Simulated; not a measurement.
## SbP (model cell, started as wurtzite): from the cell to its phonons

How does SbP (model cell, started as wurtzite) vibrate, and is this structure a minimum?

Main program and level: unnamed code; DFT PBE, scalar-relativistic, plane waves, PAW.

Report form: the programs' logs are mostly left out.

The structure was built from a prototype and need not be the compound's stable phase.

## Step 1: The starting structure

Symmetry: P6_3mc, No. 186, hexagonal system. Conventional cell: a = 4.221 Å, b = 4.221 Å, c = 6.893 Å, α = 90.00°, β = 90.00°, γ = 120.00°. Nearest to Sb lie 4 P at 2.58 to 2.59 Å. Nearest to P lie 4 Sb at 2.58 to 2.59 Å. Farther neighbours are not listed.

## Step 2: Coarse relaxation

A rough relaxation comes first, because large forces or stress need no tight tolerances yet.

input.yaml reads:

```yaml
crystal:
  lattice:
    - [4.22129, 0.0, 0.0]
    - [-2.11064, 3.65574, 0.0]
    - [0.0, 0.0, 6.89336]
  atoms:
    - { symbol: Sb, position: [0.333333, 0.666667, 0.0] }
    - { symbol: Sb, position: [0.666667, 0.333333, 0.5] }
    - { symbol: P, position: [0.333333, 0.666667, 0.375] }
    - { symbol: P, position: [0.666667, 0.333333, 0.875] }
kpoints:
  mp_grid: { grid: [6, 6, 4] }
hamiltonian:
  xc: pbe
scf:
  occupations: { method: gaussian, width: 0.1 }
output:
  forces: true
  stress: true
  eigenvalues: true
relax:
  adjacent_minimum: "off"
  f_tol: 0.05
  max_steps: 80
  cell: { stress_tol: 0.5 }
```

Command:

```
dft run input.yaml --threads 4 --pin off --max-ram 7168MiB --backend cpu --events-out ev --progress --plain --runs-dir out
```

Run time: 20 s. Hardware: 4 threads of Arm Neoverse V2, shared host; peak memory 0.38 GiB; 59 s of CPU time.

Step by step:

| step | energy less that of the first step (eV) | largest force component (eV/Å) | pressure (GPa) | volume (Å³) |
| --- | --- | --- | --- | --- |
| 1 | 0.0000 | 0.1793 | 10.77 | 106.38 |
| 2 | -0.5791 | 0.0273 | 1.88 | 121.88 |
| 3 | -0.6519 | 0.0623 | 0.08 | 126.15 |
| 4 | -0.7588 | 0.1154 | -1.70 | 128.92 |
| 5 | -0.8704 | 0.0076 | -2.09 | 126.88 |
| 6 | -0.9615 | 0.0056 | -1.33 | 121.82 |
| 7 | -1.0109 | 0.1186 | -0.16 | 115.58 |
| 8 | -1.0192 | 0.0319 | -0.24 | 114.99 |
| 9* | -1.0358 | 0.0325 | 0.01 | 114.99 |

Relaxation steps marked * repeat the geometry before them on a plane-wave basis chosen anew for their cell, so energy and pressure can jump there.

The run keeps the 12 symmetry operations that it works with, so distortions that break them were not tested.

| cell as run | before | after | change |
| --- | --- | --- | --- |
| a (Å) | 4.221 | 4.769 | +13.0 % |
| b (Å) | 4.221 | 4.769 | +13.0 % |
| c (Å) | 6.893 | 5.839 | -15.3 % |
| volume (Å³/atom) | 26.59 | 28.75 | +8.1 % |

The atoms that moved most (Å, as changes of fractional coordinates times the final cell):

| atom | dx | dy | dz | length |
| --- | --- | --- | --- | --- |
| P3 | 0.000 | 0.000 | 0.211 | 0.211 |
| Sb2 | 0.000 | 0.000 | -0.211 | 0.211 |
| Sb1 | 0.000 | 0.000 | -0.211 | 0.211 |
| P4 | 0.000 | 0.000 | 0.211 | 0.211 |

The relaxed structure:

```xyz
4
Lattice="4.7687 0.0000 0.0000 -2.3843 4.1298 0.0000 0.0000 0.0000 5.8389" Properties=species:S:1:pos:R:3 pbc="T T T"
Sb    0.0000    2.7532   -0.2109
Sb    2.3843    1.3766    2.7086
P     0.0000    2.7532    2.4004
P     2.3843    1.3766    5.3199
```

Numbers from this step:

| Property | Result |
| --- | --- |
| pressure | 0.01466 GPa |
| volume per atom | 28.75 Å³ |
| gap on the k-mesh | 0 eV |

In this step the volume went from 26.59 to 28.75 Å³/atom.

## Step 3: Relaxation

Harmonic phonons are second derivatives at a point where the forces vanish, and they are wanted at zero stress, so atoms and cell are relaxed first.

input.yaml reads:

```yaml
crystal:
  lattice:
    - [4.7686650899, -3.2611e-06, 0.0]
    - [-2.3843297208, 4.1297867405, 0.0]
    - [0.0, 0.0, 5.8389293815]
  atoms:
    - { symbol: Sb, position: [0.3333333333, 0.6666666667, -0.0361111599] }
    - { symbol: Sb, position: [0.6666666667, 0.3333333333, 0.4638888401] }
    - { symbol: P, position: [0.3333333333, 0.6666666667, 0.4111111599] }
    - { symbol: P, position: [0.6666666667, 0.3333333333, 0.9111111599] }
kpoints:
  mp_grid: { grid: [9, 9, 6] }
hamiltonian:
  xc: pbe
scf:
  occupations: { method: gaussian, width: 0.1 }
output:
  forces: true
  stress: true
  eigenvalues: true
relax:
  adjacent_minimum: "off"
  f_tol: 0.005
  max_steps: 80
  cell: { stress_tol: 0.05 }
```

Wall time 21 s (4 threads); peak memory 0.45 GiB.

Relaxation path:

| step | energy less that of the first step (eV) | largest force component (eV/Å) | pressure (GPa) | volume (Å³) |
| --- | --- | --- | --- | --- |
| 1 | 0.0000 | 0.0825 | 0.12 | 114.99 |
| 2 | -0.0028 | 0.0107 | -0.06 | 116.34 |
| 3 | -0.0029 | 0.0065 | 0.03 | 116.13 |
| 4 | -0.0029 | 0.0001 | 0.00 | 116.18 |
| 5* | -0.0031 | 0.0002 | 0.00 | 116.18 |

Relaxation steps marked * repeat the geometry before them on a plane-wave basis chosen anew for their cell, so energy and pressure can jump there.

The run keeps the 12 symmetry operations that it works with, so distortions that break them were not tested.

| conventional cell, symmetrised | before | after | change |
| --- | --- | --- | --- |
| a (Å) | 4.769 | 4.778 | +0.2 % |
| b (Å) | 4.769 | 4.778 | +0.2 % |
| c (Å) | 5.839 | 5.875 | +0.6 % |
| volume (Å³/atom) | 28.75 | 29.04 | +1.0 % |

The atoms that moved most (Å, as changes of fractional coordinates times the final cell):

| atom | dx | dy | dz | length |
| --- | --- | --- | --- | --- |
| P3 | 0.000 | 0.000 | -0.017 | 0.017 |
| Sb2 | 0.000 | 0.000 | 0.017 | 0.017 |
| Sb1 | 0.000 | 0.000 | 0.017 | 0.017 |
| P4 | 0.000 | 0.000 | -0.017 | 0.017 |

The relaxed structure:

```xyz
4
Lattice="4.7784 0.0000 0.0000 -2.3892 4.1383 0.0000 0.0000 0.0000 5.8751" Properties=species:S:1:pos:R:3 pbc="T T T"
Sb    0.0000    2.7588   -0.1947
Sb    2.3892    1.3794    2.7428
P     0.0000    2.7588    2.3978
P     2.3892    1.3794    5.3354
```

Numbers from this step:

- pressure: 1.20e-4 GPa
- volume per atom: 29.04 Å³

In this step the volume went from 28.75 to 29.04 Å³/atom.

## Step 4: Relaxing to small forces for the phonons

Phonons need a cell at rest on their own settings, so the relaxation is repeated with tight tolerances on forces and stress, using the mesh and the filling of the phonon run that follows.

input.yaml reads:

```yaml
crystal:
  lattice:
    - [4.7784481263, -3.2678e-06, 0.0]
    - [-2.3892212332, 4.1382591019, 0.0]
    - [0.0, 0.0, 5.8750620568]
  atoms:
    - { symbol: Sb, position: [0.3333333333, 0.6666666667, -0.0331389819] }
    - { symbol: Sb, position: [0.6666666667, 0.3333333333, 0.4668610181] }
    - { symbol: P, position: [0.3333333333, 0.6666666667, 0.4081389819] }
    - { symbol: P, position: [0.6666666667, 0.3333333333, 0.9081389819] }
kpoints:
  mp_grid: { grid: [10, 10, 6] }
hamiltonian:
  xc: pbe
scf:
  occupations: { method: methfessel_paxton, width: 0.15 }
output:
  forces: true
  stress: true
  eigenvalues: true
relax:
  adjacent_minimum: "off"
  f_tol: 0.001
  max_steps: 60
  cell: { stress_tol: 0.01 }
```

Run time: 21 s. Hardware: 4 threads; peak memory 0.46 GiB.

Little changed from the start: no atom moved by 0.005 Å and no cell edge by 0.1 %.

Numbers from this step:

| Property | Result |
| --- | --- |
| pressure | 0.001346 GPa |

The largest force component left is 0.28 meV/Å and the pressure is 0.001 GPa, within the tolerances set. The cell now holds 29.04 Å³/atom.

## Step 5: Response at finite wavevector

The mesh has a single point along some directions, so zone-edge points there are not solved. Linear response on a 2×2×1 q mesh gives force constants as far as a supercell of that size would.

input.yaml reads:

```yaml
crystal:
  lattice:
    - [4.779579986, -3.2685e-06, 0.0]
    - [-2.3897871623, 4.1392393215, 0.0]
    - [0.0, 0.0, 5.8717278375]
  atoms:
    - { symbol: Sb, position: [0.3333333333, 0.6666666667, -0.0330735997] }
    - { symbol: Sb, position: [0.6666666667, 0.3333333333, 0.4669264003] }
    - { symbol: P, position: [0.3333333333, 0.6666666667, 0.4080735997] }
    - { symbol: P, position: [0.6666666667, 0.3333333333, 0.9080735997] }
kpoints:
  mp_grid: { grid: [10, 10, 6] }
hamiltonian:
  xc: pbe
scf:
  occupations: { method: methfessel_paxton, width: 0.15 }
output:
  eigenvalues: true
phonons:
  method: dfpt
  qmesh: [2, 2, 1]
  temperatures: { t_max: 1000, t_step: 50 }
  qpath:
    path:
      - [[0.0, 0.0, 0.0], [0.5, 0.0, 0.0], [0.33333333, 0.33333333, 0.0], [0.0, 0.0, 0.0], [0.0, 0.0, 0.5], [0.5, 0.0, 0.5], [0.33333333, 0.33333333, 0.5], [0.0, 0.0, 0.5]]
      - [[0.5, 0.0, 0.5], [0.5, 0.0, 0.0]]
      - [[0.33333333, 0.33333333, 0.5], [0.33333333, 0.33333333, 0.0]]
    npoints: 10
```

It took 4 min on 4 threads; peak memory 2.3 GiB.

This step gave:

- sum-rule residual before enforcement: 4.36e-5 eV/Å²
- point group: 6mm
- highest optical mode at the zone centre (no LO-TO term): 272.7 cm⁻¹
- lowest optical zone-centre mode: -46.17 cm⁻¹
- lowest mode on the q mesh (acoustic modes at Γ apart): -55.62 cm⁻¹
- highest frequency at a solved wavevector (no LO-TO term at Γ): 272.7 cm⁻¹

Frequencies (cm⁻¹) solved at each irreducible wavevector; negative means imaginary. Frequencies by wavevector, by row:

| q in reciprocal lattice units | star | mode 1 | mode 2 | mode 3 | mode 4 | mode 10 | mode 11 | mode 12 |
| --- | --- | --- | --- | --- | --- | --- | --- | --- |
| 0 0 0 | 1 | -46.2 | -46.2 | 0 | 0 | 189.5 | 227.8 | 272.7 |
| 0 -0.5 0 | 3 | -55.6 | 24.6 | 61.7 | 64.5 | 180.2 | 246.5 | 251.2 |

Symmetry leaves 2 wavevectors to solve. The lowest mode among them, the acoustic zeros apart, lies at q = (0, -0.5, 0) and is imaginary, 55.6i cm⁻¹, so the energy falls along it.

## Step 6: Another isotope

An isotope changes the mass and not the force constants, so no new electronic calculation is needed; the shifts show which modes move this element.

The same force constants with the mass of Sb changed from 121.760 to 122.904 u (phonopy, no LO-TO term). Both lists are sorted by frequency; levels can cross, so a row need not hold one and the same mode. Modes under 3 cm⁻¹ are left out. Isotope shifts, by row:

| q | rank | natural mass (cm⁻¹) | changed mass (cm⁻¹) |
| --- | --- | --- | --- |
| 0 0 0 | 1 | -46.17 | -46 |
| 0 0 0 | 2 | -46.17 | -46 |
| 0 0 0 | 6 | 65.05 | 64.98 |
| 0 0 0 | 7 | 65.05 | 64.98 |
| 0 0 0 | 8 | 114.5 | 114 |
| 0 0 0 | 9 | 189.5 | 189.3 |
| 0 0 0 | 10 | 189.5 | 189.3 |
| 0 0 0 | 11 | 227.8 | 227.6 |
| 0 0 0 | 12 | 272.7 | 272.6 |
| 0 -0.5 0 | 1 | -55.62 | -55.52 |
| 0 -0.5 0 | 2 | 24.64 | 24.64 |
| 0 -0.5 0 | 3 | 61.72 | 61.43 |
| 0 -0.5 0 | 4 | 64.53 | 64.27 |
| 0 -0.5 0 | 5 | 87 | 86.61 |
| 0 -0.5 0 | 6 | 90.92 | 90.67 |
| 0 -0.5 0 | 7 | 93.35 | 92.96 |
| 0 -0.5 0 | 8 | 99.76 | 99.33 |
| 0 -0.5 0 | 9 | 138.6 | 138.6 |
| 0 -0.5 0 | 10 | 180.2 | 180.2 |
| 0 -0.5 0 | 11 | 246.5 | 246.4 |
| 0 -0.5 0 | 12 | 251.2 | 251 |

A mode of this element alone would shift by -0.47 %. The highest zone-centre frequency without the field goes from 272.7 to 272.6 cm⁻¹ (-0.0 %).

## Step 7: What came out

```
space group after relaxation (within 0.01 Å)            : P6_3mc
volume per atom                                         : 29.0 Å³
electronic character                                    : no gap on this mesh
highest optical mode at the zone centre (no LO-TO term) : 273 cm⁻¹
lowest optical zone-centre mode                         : -46.2 cm⁻¹
lowest mode on the q mesh (acoustic modes at Γ apart)   : -55.6 cm⁻¹
imaginary modes on the 2×2×1 q mesh                     : yes
```

**Reading.** Modes are clearly imaginary (beyond 10i cm⁻¹) at 2 of the 2 irreducible wavevectors, most at q = (0, -0.5, 0) (55.6i cm⁻¹), so this structure is not a minimum of the energy. The optical modes at Γ span -46 to 273 cm⁻¹ (negative means imaginary). The q mesh is too sparse to interpolate, so only the solved wavevectors are given. Where the functional closes the gap at Γ, the partly filled states at that one point of a Γ-centred mesh soften the zone-centre modes by up to a few per cent. With no gap, or one that is small against the smearing, the frequencies hang on the k mesh and the smearing, most of all near Kohn anomalies. A semilocal functional can close a gap that the real compound would have, so the metallic treatment may be an artefact of the level. Spin-orbit coupling is left out, which can matter for the heavy elements here. The starting cell was built on a prototype and not taken from a measurement, so the phase need not exist. These are harmonic frequencies at zero temperature: anharmonic shifts, linewidths and thermal expansion are left out.

[Logs are printed without paths, hosts, clocks, repeated set-up lines and the standing remarks that a program may print on its own settings, such as how far it seeks lower states.]

[Hosts, paths, dates, database ids (printed as entryN), source tags and the programs' standing remarks are cut or masked in the printed files.]
